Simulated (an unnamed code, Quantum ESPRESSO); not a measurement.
Records of electronic-structure calculations.

Evanescent states of KF, rock salt type, lattice constant set to 5.152 Å. The structure is cubic, space group Fm-3m (No. 225). The conventional cell has a = 5.152 Å, b = 5.152 Å, c = 5.152 Å, α = 90.00°, β = 90.00°, γ = 90.00°. Nearest to K lie 6 F at 2.58 Å. Nearest to F lie 6 K at 2.58 Å. Farther neighbours and most contacts between anions are not listed. The calculation used plane-wave DFT, LDA, PseudoDojo norm-conserving pseudopotentials (and 2 further levels or steps) in Quantum ESPRESSO 7.5 and the unnamed code, with cutoff 72 Ry, fixed occupations, nbnd 20, SCF threshold 1.00e-9 Ry, dojo-sr-lda-0.4.1-standard potentials, 6×6×6 k-mesh in one of its runs. The gap on the SCF mesh is 6.42 eV, the smallest κ at mid-gap among the four k points, at the zone centre is 0.458 Å⁻¹ and the peak of the smallest κ in the stop band at the zone centre is 0.459 Å⁻¹. The peak of the smallest κ in the stop band at (1/2, 1/2) is 0.606 Å⁻¹. The peak of the smallest κ in the stop band at (1/4, 0) is 0.512 Å⁻¹, the energy of the peak at the zone centre, over the highest filled level is 2.80 eV and the peak at the zone centre by the unnamed code is 0.458 Å⁻¹. With a gap of 6.42 eV on the mesh, the smallest κ at mid-gap among the four k points, at the zone centre is 0.458 Å⁻¹ (LDA, PseudoDojo norm-conserving). For a barrier with the Fermi level at mid-gap the slowest state found, at the zone centre, loses a factor of ten in probability every 2.5 Å or so. The structure was built from a prototype and need not be the compound's stable phase. A semilocal gap is too small, often by a third to a half and by more in narrow-gap crystals, so real barriers decay faster.

Measured cost of this study's runs, whether or not they are used above (LDA, KF, 4 atoms):

| program | run | k-mesh | cutoff | hardware | wall time |
| --- | --- | --- | --- | --- | --- |
| unnamed code | SCF and transmission | 6×6×6 | 420 eV | 2 threads of AMD EPYC 9R45 (Zen 5), overloaded host | 14 s |

Each time is that of one step. Some steps read the files of earlier runs, which need not all be listed here.

[Hosts, paths, dates, database ids (printed as entryN), source tags and the programs' standing remarks are cut or masked in the printed files.]

[Maps of the electrostatic potential energy from the unnamed code leave out the sawtooth potential of an applied field or a dipole correction, so their vacuum need not be flat; planar profiles and work functions include it.]
